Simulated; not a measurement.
**InSe monolayer: modes against uniaxial strain along a, the zigzag direction, with the width clamped**

Aim: how do the optical modes of InSe monolayer shift and split under this strain?

Main program and level: unnamed code; DFT PBEsol, scalar-relativistic, plane waves, PAW; PAW set soft_1.

## 1. Starting point

The cell holds 4 atoms: 2 In and 2 Se. Cell: a = 4.130 Å, b = 4.130 Å, c = 34.100 Å, α = 90.0°, β = 90.0°, γ = 120.0°. Vacuum lies along c. The height across the vacuum is the one that the program set for its solve, not the one typed.

## 2. Bringing the structure to rest

The cell and atoms are relaxed, since residual forces and stress would shift the frequencies. The program lengthens the typed cell of 22.0 Å along the normal to 34.1 Å, as its cut-off of the electrostatics needs, and moves no atom.

input.yaml reads:

```yaml
crystal:
  lattice:
    - [4.13, 0.0, 0.0]
    - [-2.065, 3.57668, 0.0]
    - [0.0, 0.0, 22.0]
  atoms:
    - { symbol: In, position: [0.333333, 0.666667, 0.563636] }
    - { symbol: In, position: [0.333333, 0.666667, 0.436364] }
    - { symbol: Se, position: [0.666667, 0.333333, 0.617045] }
    - { symbol: Se, position: [0.666667, 0.333333, 0.382955] }
  periodic: [true, true, false]
kpoints:
  mp_grid: { grid: [9, 9, 1] }
hamiltonian:
  xc: pbesol
  pseudopotentials: { kind: paw, paw: { folder: soft_1 }, xc_functional: pbe }
scf:
  occupations: { method: gaussian, width: 0.02 }
output:
  forces: true
  stress: true
  eigenvalues: true
  write_density: true
  write_potential: true
  elf: true
  volumetric_format: npy
relax:
  adjacent_minimum: "off"
  f_tol: 0.005
  max_steps: 80
  cell: { stress_2d_tol: 0.02 }
```

Started as:

```bash
dft run input.yaml --threads 4 --pin off --max-ram 16384MiB --backend cpu --events-out ev --progress --plain --runs-dir out
```

Numbers of over 12 decimals in the logs are rounded to 6 here.

Log:

```text
Warning: crystal.periodic: the lattice vector that does not repeat stood 0.000° off the slab's normal, 22.000 Å along it as the deck builds it. The run solves the slab on a vector along the normal, 34.100 Å long, with every atom where it was (on the deck's vector they left 16.85 Å outside them, and the widest stretch free of ions among them is 2.80 Å). A fractional position that the run reports is one of the run's ce [...]
Warning: the atoms were moved onto the symmetric positions of the space group found under crystal.symmetry.tolerance 1.0e-5 (fractional; no operation is sought that the atoms, as they stand in a round, miss by more than twice it, and no atom is moved by as much as it), and the run uses the moved positions. Before a round's move an operation carried an atom to 4.13e-6 Å from where it should land, the largest such dist [...]
crystal.periodic: the lattice vector that does not repeat stood 0.000° off the slab's normal, 22.000 Å along it as the deck builds it. The run solves the slab on a vector along the normal, 34.100 Å long, with every atom where it was (on the deck's vector they left 16.85 Å outside them, and the widest stretch free of ions among them is 2.80 Å). A fractional position that the run reports is one of the run's cell, which [...]
Engine: dft, aarch64-unknown-linux-gnu
Pseudopotentials: kind: paw
Pseudopotential: In, paw, valence charge 13, recommended cutoff 420 eV (normal), soft_1/In.paw
Pseudopotential: Se, paw, valence charge 16, recommended cutoff 420 eV (normal), soft_1/Se.paw
Functional definition: PBEsol
  exchange = pbesol_x
  correlation = pbesol_c
Crystal: 4 atoms, lattice volume = 503.714 Å³
Basis set: ecut = 420 eV, 9725 PW (Γ), exchange–correlation on 60×60×480 points (8 copies of the dense FFT grid, shifted against one another)
Bands: 35, of which v1, the nominal top of the filled ones, is band 29 counted from 1 (28 counted from 0)
Symmetry: 12 space group operations
Space group: P-6m2 (ITA 187), of the structure as read, at distance tolerance 8.0e-5 Å
k-points: 12 of 81 (time reversal used)
Non-local potential: In, projectors of the file, l = 0: 2, l = 1: 2, l = 2: 2, l = 3: 1
Non-local potential: Se, projectors of the file, l = 0: 2, l = 1: 2, l = 2: 3, l = 3: 1
PAW form: soft (Blöchl's): semilocal exchange-correlation on the pseudo side does not see the compensation charge
PAW frozen core: In, regenerated for the run's functional, and the local potential with it (the file was generated under x = pbe(κ = 0.804, μ = 0.219515), c = pbe(β = 0.066725))
PAW frozen core: Se, regenerated for the run's functional, and the local potential with it (the file was generated under x = pbe(κ = 0.804, μ = 0.219515), c = pbe(β = 0.066725))
PAW one-centre angular grid: In, 590 points (default); XC on 64 Gauss nodes
PAW one-centre angular grid: Se, 590 points (default); XC on 64 Gauss nodes
Initial density: superposition of atomic densities (neutral atoms: chi_scale 0, normalization atom)
Initial wavefunctions: pseudopotential atomic-orbital guess
Functional: x = pbesol(κ = 0.804, μ = 0.123457), c = pbesol(β = 0.046)
iter 1 solved again at ethr=3.01e-3 eV; its pass at ethr=3.10e-3 eV (dr2=1.74e0 eV) is discarded
SCF iter   1: F=—  HF=-21901.677606 eV  |F-HF|=—  |Δ(HF+E_count)|=         —  Δρ=1.40e-2  dr2=1.76e0  ethr=3.01e-3  ⟨swp⟩=1.0  Hψ=3010  notcnv=0
preconditioner: auto → Resta (q_TF=auto, 1.903 Å⁻¹)  ε∞=1.6  [insulator: Δε(μ)=1.181 eV  Ē_g=13.459 eV  σ=0.020 eV  W_gap=1.00  n_scr=62 (ndim 8)  ℏωp=10.2 eV  f_vac=0.738  D(μ)=0.00/eV (n_scr^D=0)  ε∞_Penn≈1.6  vacuum switching on, ρ_ref=1.3e-2 e/Å³]
SCF iter   2: F=—  HF=-21901.256774 eV  |F-HF|=—  |Δ(HF+E_count)|=   4.21e-1  Δρ=6.92e-3  dr2=4.26e-1  ethr=3.01e-3  ⟨swp⟩=5.2  Hψ=976  notcnv=0  defer=1
SCF iter   3: F=—  HF=-21901.203865 eV  |F-HF|=—  |Δ(HF+E_count)|=   5.29e-2  Δρ=3.68e-3  dr2=1.24e-1  ethr=7.34e-4  ⟨swp⟩=4.0  Hψ=911  notcnv=0  defer=14
SCF iter   4: F=—  HF=-21901.185709 eV  |F-HF|=—  |Δ(HF+E_count)|=   1.82e-2  Δρ=1.30e-3  dr2=6.75e-3  ethr=2.14e-4  ⟨swp⟩=3.4  Hψ=746  notcnv=0  defer=14
SCF iter   5: F=—  HF=-21901.186104 eV  |F-HF|=—  |Δ(HF+E_count)|=   3.96e-4  Δρ=2.64e-4  dr2=2.47e-4  ethr=1.16e-5  ⟨swp⟩=2.8  Hψ=697  notcnv=0  defer=14
SCF iter   6: F=—  HF=-21901.186243 eV  |F-HF|=—  |Δ(HF+E_count)|=   1.38e-4  Δρ=6.85e-5  dr2=1.67e-5  ethr=4.25e-7  ⟨swp⟩=3.3  Hψ=905  notcnv=0  defer=14
SCF iter   7: F=—  HF=-21901.186283 eV  |F-HF|=—  |Δ(HF+E_count)|=   4.01e-5  Δρ=1.86e-5  dr2=1.78e-6  ethr=2.88e-8  ⟨swp⟩=3.1  Hψ=772  notcnv=0  defer=14
iter 8 did not close the SCF: its close was put off until two iterations running show no level that it waits for move by more than its bar (scf_convergence_deferred on its scf_iter line)
SCF iter   8: F=-21901.186284 eV  HF=-21901.186283 eV  |F-HF|=4.31e-8  |Δ(HF+E_count)|=   6.43e-7  Δρ=2.96e-6  dr2=4.41e-8  ethr=1.72e-10  ⟨swp⟩=22.5  Hψ=4456  notcnv=0
iter 9 did not close the SCF: its close was put off until two iterations running show no level that it waits for move by more than its bar (scf_convergence_deferred on its scf_iter line)
SCF iter   9: F=-21901.186284 eV  HF=-21901.186284 eV  |F-HF|=2.53e-9  |Δ(HF+E_count)|=   5.85e-8  Δρ=8.28e-7  dr2=3.49e-9  ethr=7.61e-11  ⟨swp⟩=9.1  Hψ=2913  notcnv=0
SCF iter  10: F=-21901.186284 eV  HF=-21901.186284 eV  |F-HF|=2.69e-10  |Δ(HF+E_count)|=  9.82e-11  Δρ=2.64e-7  dr2=3.55e-10  ethr=6.01e-12  ⟨swp⟩=8.2  Hψ=2845  notcnv=0
SCF 1 converged in 10 iterations: F = -21901.186284 eV  dr2 = 3.55e-10
  greatest PAW one-centre occupation: 1.000 electrons in one spin orbital (limit 2), on the Se atom at site 2 (counted from 0), in its partial waves of l = 2
relax step   1: F+E_penalty+E_count = -21901.18628353 eV  Δ(F+E_penalty+E_count) = +0.000e0 eV  max|allowed force component| = 2.652e-1 eV/Å  Δτ_max = 0.0000 Å  P = -1.525 N/m  Ω = 503.714 Å³  fix = [c, alpha, beta]  reactions: c -0.000 N/m  (10 SCF iters, dr2 threshold 1.00e-7 eV, accepted)
Crystal: 4 atoms, lattice volume = 479.529 Å³
Basis set: ecut = 420 eV, 9365 PW (Γ), exchange–correlation on 60×60×480 points (8 copies of the dense FFT grid, shifted against one another)
Initial density: handed on by an earlier stage of this run
Initial wavefunctions: those handed on with the density
iter 1 solved again at ethr=8.17e-5 eV; its pass at ethr=3.10e-3 eV (dr2=4.74e-2 eV) is discarded
SCF iter   1: F=—  HF=-21901.234672 eV  |F-HF|=—  |Δ(HF+E_count)|=         —  Δρ=2.37e-3  dr2=4.77e-2  ethr=8.17e-5  ⟨swp⟩=2.7  Hψ=2862  notcnv=0
[...]
iter 1 solved again at ethr=8.01e-6 eV; its pass at ethr=3.10e-3 eV (dr2=4.65e-3 eV) is discarded
SCF iter   1: F=—  HF=-21901.253668 eV  |F-HF|=—  |Δ(HF+E_count)|=         —  Δρ=7.40e-4  dr2=4.47e-3  ethr=8.01e-6  ⟨swp⟩=3.1  Hψ=2484  notcnv=0
preconditioner: auto → Resta (q_TF=auto, 1.920 Å⁻¹)  ε∞=1.6  [insulator: Δε(μ)=1.571 eV  Ē_g=13.799 eV  σ=0.020 eV  W_gap=1.00  n_scr=62 (ndim 8)  ℏωp=10.5 eV  f_vac=0.740  D(μ)=0.00/eV (n_scr^D=0)  ε∞_Penn≈1.6  vacuum switching on, ρ_ref=1.4e-2 e/Å³]
SCF iter   2: F=—  HF=-21901.252715 eV  |F-HF|=—  |Δ(HF+E_count)|=   9.53e-4  Δρ=4.36e-4  dr2=1.57e-3  ethr=7.70e-6  ⟨swp⟩=3.3  Hψ=702  notcnv=0
SCF iter   3: F=—  HF=-21901.252481 eV  |F-HF|=—  |Δ(HF+E_count)|=   2.34e-4  Δρ=1.89e-4  dr2=4.46e-4  ethr=2.70e-6  ⟨swp⟩=3.2  Hψ=708  notcnv=0
SCF iter   4: F=—  HF=-21901.252400 eV  |F-HF|=—  |Δ(HF+E_count)|=   8.12e-5  Δρ=5.64e-5  dr2=2.00e-5  ethr=7.69e-7  ⟨swp⟩=2.4  Hψ=629  notcnv=0
SCF iter   5: F=—  HF=-21901.252431 eV  |F-HF|=—  |Δ(HF+E_count)|=   3.14e-5  Δρ=1.47e-5  dr2=8.76e-7  ethr=3.44e-8  ⟨swp⟩=2.9  Hψ=718  notcnv=0
SCF iter   6: F=-21901.252431 eV  HF=-21901.252431 eV  |F-HF|=6.32e-9  |Δ(HF+E_count)|=   3.69e-7  Δρ=1.87e-6  dr2=1.66e-8  ethr=6.90e-10  ⟨swp⟩=17.0  Hψ=4342  notcnv=0
SCF 3 converged in 6 iterations: F = -21901.252431 eV  dr2 = 1.66e-8
  Residual-converged pass: ⟨swp⟩=1.0  Hψ=468  notcnv=0  max |occ|·‖R‖ = 7.0e-9 eV (tolerance 1.0e-8 eV)  dr2=1.66e-8  dr2_onsite=1.16e-8  max |Δocc| = 0.0e0
relax step   3: F+E_penalty+E_count = -21901.25243148 eV  Δ(F+E_penalty+E_count) = -3.072e-2 eV  max|allowed force component| = 8.792e-2 eV/Å  Δτ_max = 0.0256 Å  P = -0.695 N/m  Ω = 478.228 Å³  energy of the carried Pulay correction = +5.722e-4 eV  fix = [c, alpha, beta]  reactions: c -0.000 N/m  (6 SCF iters, dr2 threshold 4.00e-7 eV, accepted)
[...]
relax step   4: F+E_penalty+E_count = -21901.25676663 eV  Δ(F+E_penalty+E_count) = -4.335e-3 eV  max|allowed force component| = 1.194e-2 eV/Å  Δτ_max = 0.0044 Å  P = -0.003 N/m  Ω = 471.485 Å³  energy of the carried Pulay correction = +7.322e-4 eV  fix = [c, alpha, beta]  reactions: c -0.000 N/m  (5 SCF iters, dr2 threshold 4.00e-7 eV, accepted)
[...]
relax step   5: F+E_penalty+E_count = -21901.25677267 eV  Δ(F+E_penalty+E_count) = -6.046e-6 eV  max|allowed force component| = 8.993e-4 eV/Å  Δτ_max = 0.0007 Å  P = -0.000 N/m  Ω = 471.627 Å³  energy of the carried Pulay correction = +7.288e-4 eV  fix = [c, alpha, beta]  reactions: c -0.000 N/m  (4 SCF iters, dr2 threshold 8.91e-9 eV, accepted)
Basis set: ecut = 420 eV, 9281 PW (Γ), exchange–correlation on 54×54×480 points (8 copies of the dense FFT grid, shifted against one another)
Initial wavefunctions: pseudopotential atomic-orbital guess (no wavefunctions were taken with the density)
iter 1 solved again at ethr=1.88e-7 eV; its pass at ethr=3.10e-3 eV (dr2=1.09e-4 eV) is discarded
SCF iter   1: F=—  HF=-21901.256077 eV  |F-HF|=—  |Δ(HF+E_count)|=         —  Δρ=2.92e-5  dr2=7.43e-7  ethr=1.88e-7  ⟨swp⟩=6.1  Hψ=4331  notcnv=0
SCF iter   2: F=—  HF=-21901.256096 eV  |F-HF|=—  |Δ(HF+E_count)|=   1.92e-5  Δρ=1.44e-5  dr2=2.20e-7  ethr=1.28e-9  ⟨swp⟩=2.9  Hψ=884  notcnv=0
SCF iter   3: F=—  HF=-21901.256096 eV  |F-HF|=—  |Δ(HF+E_count)|=   1.15e-7  Δρ=3.44e-6  dr2=6.28e-8  ethr=3.79e-10  ⟨swp⟩=3.1  Hψ=705  notcnv=0
SCF iter   4: F=—  HF=-21901.256096 eV  |F-HF|=—  |Δ(HF+E_count)|=   1.46e-9  Δρ=1.30e-6  dr2=4.45e-8  ethr=1.08e-10  ⟨swp⟩=3.2  Hψ=887  notcnv=0
SCF iter   5: F=—  HF=-21901.256096 eV  |F-HF|=—  |Δ(HF+E_count)|=   7.35e-9  Δρ=2.55e-7  dr2=5.12e-10  ethr=7.68e-11  ⟨swp⟩=2.3  Hψ=493  notcnv=0
SCF iter   6: F=—  HF=-21901.256096 eV  |F-HF|=—  |Δ(HF+E_count)|=  2.18e-11  Δρ=9.92e-8  dr2=4.48e-11  ethr=1.00e-12  ⟨swp⟩=3.2  Hψ=847  notcnv=0
SCF iter   7: F=—  HF=-21901.256096 eV  |F-HF|=—  |Δ(HF+E_count)|=  1.02e-10  Δρ=4.01e-8  dr2=7.33e-12  ethr=1.00e-12  ⟨swp⟩=1.5  Hψ=426  notcnv=0
SCF iter   8: F=-21901.256096 eV  HF=-21901.256096 eV  |F-HF|=1.49e-10  |Δ(HF+E_count)|=  6.91e-11  Δρ=1.08e-8  dr2=7.13e-13  ethr=1.00e-12  ⟨swp⟩=10.2  Hψ=2606  notcnv=0
SCF 6 converged in 8 iterations: F = -21901.256096 eV  dr2 = 7.13e-13
relax step   6: F+E_penalty+E_count = -21901.25609617 eV  Δ(F+E_penalty+E_count) = +6.765e-4 eV  max|allowed force component| = 9.656e-4 eV/Å  Δτ_max = 0.0000 Å  P = -0.003 N/m  Ω = 471.627 Å³  fix = [c, alpha, beta]  reactions: c -0.000 N/m  stress off target by 2.53e-3 N/m on what of the cell is left free  SCF on the basis re-selected at this cell (its energy is not comparable with the rows above)  (8 SCF iters)
basis re-selected at this cell: Δ(F+E_penalty+E_count) = +6.765e-4 eV, ΔP = -0.003 N/m vs the last step (what re-selecting the basis moved, of the pressure what is left beyond the Pulay correction that the steps carried, after the strain that the cell walked since its last selection, with what the two solves' SCF thresholds leave and, on support functions, any second-order correction that the steps lacked; it is no measure of the basis error at this ecutwfc). The dense FFT grid was sized anew with the basis: this SCF ran on 27×27×240 points, the steps before it on 30×30×240, so part of this shift can come from that change (see relax.cell in the input reference). [rest of the remark cut]
SCF converged after 8 iterations
Free energy (F): -21901.256096 eV
Harris-Foulkes:  -21901.256096 eV  (|F-HF|=1.49e-10)
Internal energy: -21901.256096 eV  (E = F + TS)
E sigma→0 (E₀):  -21901.256096 eV
Fermi energy:    -5.184110 eV
--- Per-component energies (eV) ---
  E_band       = -1637.074532
  E_kinetic    = 658.631320
  E_local      = -139198.169181  (includes V_loc(G=0)·N_el)
  E_nonlocal   = -48.283341
  E_hartree    = 69121.614613
  E_xc         = -451.578519
  E_vxc        = -358.622452  (∫ρ·V_xc dr)
  E_paw        = -12449.054489  (= ΣΔE_a)
  E_vpaw       = -933.859654  (= ΣTr[D̂ρ^β])
  E_aug_tail   = -0.000472  (compensation charges beyond the density's cutoff)
  E_ewald      = 60463.095262
  E_core_change = 2.488711  (= ΣΔE_core)
  E_smearing   = -0.000000  (= −TS)
  E_closure    = -0.000000  (closes the sum)
  Σ components = -21901.256096   (vs F -21901.256096, Δ=0.00e0)
--- Forces (eV/Å), atoms counted from 1 ---
  atom   1  In     0.00000000    -0.00000000    -0.00019082
  atom   2  In     0.00000000    -0.00000000     0.00019082
  atom   3  Se    -0.00000000     0.00000000     0.00096564
  atom   4  Se    -0.00000000     0.00000000    -0.00096564
  max |Σ_I F_I| component: 4.35e-17 eV/Å
--- 2D stress c σ (N/m, compression-positive) ---
       -0.002534       0.000000       0.000000
        0.000000      -0.002534       0.000000
        0.000000       0.000000       0.000000
  P = ½ c Tr σ = -0.0025 N/m
--- Band table (eV; the first three rows and the last of 12) ---
  k-point 0: bands = [... 25 lower, -6.4585, -6.3805, -6.3805, -6.0815, -4.3608, -3.1985, -0.9092 (-0.9091°), -0.9092 (-0.9091°), ... 2 higher]
  k-point 1: bands = [... 25 lower, -7.0316, -6.6148, -6.5185, -6.0166, -3.7642, -2.5835, -1.5387 (-1.5387°), -0.7861 (-0.7860°), ... 2 higher]
  k-point 2: bands = [... 25 lower, -7.7164, -6.9678, -6.8337, -6.0401, -3.2003, -2.9204, -1.2252 (-1.2252°), -1.0236 (-1.0236°), ... 2 higher]
  k-point 11: bands = [... 25 lower, -8.8527, -7.7852, -7.3018, -7.1058, -3.4916, -2.8032, -1.9600, -0.9783, ... 2 higher]
  ° read free of the cell's end (the report's vacuum.weakly_bound_levels)
--- Relaxed structure (5 steps of the walk, 5 accepted, 1 SCFs on fresh bases) ---
  F+E_penalty+E_count = -21901.25609617 eV   max|allowed force component| = 9.656e-4 eV/Å   (the final SCF, on the basis selected at the relaxed cell)
  cell:  # Å, volume = 471.6270 Å³
    - [3.996291, 0, 0.0]
    - [-1.998145, 3.460889, 0.0]
    - [0.0, 0.0, 34.099960]
  atoms:
    - { symbol: In, position: [0.333333, 0.666667, 0.363243] }
    - { symbol: In, position: [0.333333, 0.666667, 0.281919] }
    - { symbol: Se, position: [0.666667, 0.333333, 0.400864] }
    - { symbol: Se, position: [0.666667, 0.333333, 0.244298] }
```

Elapsed: 42 s, on 4 threads of Arm Neoverse V1, shared host; peak memory 0.93 GiB.

The steps of the relaxation:

| step | energy less that of the first step (eV) | largest force component (eV/Å) | volume (Å³) |
| --- | --- | --- | --- |
| 1 | 0.0000 | 0.2652 | 503.71 |
| 2 | -0.0354 | 0.6371 | 479.53 |
| 3 | -0.0661 | 0.0879 | 478.23 |
| 4 | -0.0705 | 0.0119 | 471.49 |
| 5 | -0.0705 | 0.0009 | 471.63 |
| 6* | -0.0698 | 0.0010 | 471.63 |

Relaxation steps marked * repeat the geometry before them on a plane-wave basis chosen anew for their cell, so energy and pressure can jump there.

The run keeps the 12 symmetry operations that it works with, so distortions that break them were not tested.

| cell as run | before | after | change |
| --- | --- | --- | --- |
| a (Å) | 4.130 | 3.996 | -3.2 % |
| b (Å) | 4.130 | 3.996 | -3.2 % |

The atoms that moved most (Å, along periodic axes as changes of fractional coordinates times the final cell, across vacuum about the mean position):

| atom | dx | dy | dz | length |
| --- | --- | --- | --- | --- |
| Se4 | 0.000 | 0.000 | -0.094 | 0.094 |
| Se3 | 0.000 | 0.000 | 0.094 | 0.094 |
| In2 | 0.000 | 0.000 | 0.013 | 0.013 |
| In1 | 0.000 | 0.000 | -0.013 | 0.013 |

Final coordinates:

```xyz
4
Lattice="3.9963 0.0000 0.0000 -1.9981 3.4609 0.0000 0.0000 0.0000 34.1000" Properties=species:S:1:pos:R:3
In    0.0000    2.3073   12.3866
In    0.0000    2.3073    9.6134
Se    1.9981    1.1536   13.6694
Se    1.9981    1.1536    8.3306
```

Numbers from this step:

- gap on the k-mesh: 1.647 eV
- area per atom: 3.458 Å²

Electrostatic potential energy in the ac plane at fractional y = 0.333, with atoms of Se within 0.2 Å of it. With pseudopotentials it is smooth inside the atoms' cores, unlike the true potential.

Ten even steps from '0' (-15 eV) to '9' (0 eV), each cell a mean:
```
99999999999999
99999999999999
99999999999999
99999999999999
99999999999999
99999999999999
99999999999999
99999999999999
99999999999999
99999999999999
99999999999999
99999999999999
99999999999999
99999875444568
67676510254004
65445778777877
76667788898888
65455542343235
89998742344236
99999999999999
99999999999999
99999999999999
99999999999999
99999999999999
```
Columns run along a (4.0 Å; values clipped at the 3rd and 97th percentile), rows up along c (34.1 Å). Atoms in or near the plane, at fractional coordinates: Se at (0.67, 0.40), Se at (0.67, 0.24).

Valence density in the ac plane at fractional y = 0.333, with atoms of Se within 0.2 Å of it. It is the smooth field of the valence electrons, not physical close to the nuclei.

Ten steps, logarithmic in the rise over the least value, from '_' (0 e/Å³) to '@' (19 e/Å³), each cell a mean:
```
____________________________
____________________________
____________________________
____________________________
____________________________
____________________________
____________________________
____________________________
____________________________
____________________________
____________________________
____________________________
____________________________
____________..::::----::..__
..........::::==##@@@@**--::
............................
__......____________________
............::--++##**==::::
__________..::==##@@%%++::..
____________________________
____________________________
____________________________
____________________________
____________________________
```
Columns run along a (4.0 Å), rows up along c (34.1 Å). Atoms in or near the plane, at fractional coordinates: Se at (0.67, 0.40), Se at (0.67, 0.24).

ELF in the ac plane at fractional y = 0.333, with atoms of Se within 0.2 Å of it. It is the smooth field of the valence electrons, not physical close to the nuclei.

Ten even steps from '0' (0.00) to '9' (0.80), each cell a mean:
```
00000000000000
00000000000000
00000000000000
00000000000000
00000000000000
00000000000000
00000000000000
00000000000000
00000000000000
00000000000000
00000000000000
00000000000000
00000012222210
31002689999987
52124798645898
33333333333333
34443211111112
42223578766786
52014799878998
00000235565542
00000000000000
00000000000000
00000000000000
00000000000000
```
Columns run along a (4.0 Å), rows up along c (34.1 Å). Atoms in or near the plane, at fractional coordinates: Se at (0.67, 0.40), Se at (0.67, 0.24).

[end of part 1 of 3]

[Logs are printed without paths, hosts, clocks, repeated set-up lines and the standing remarks that a program may print on its own settings, such as how far it seeks lower states.]

[Hosts, paths, dates, database ids (printed as entryN), source tags and the programs' standing remarks are cut or masked in the printed files.]
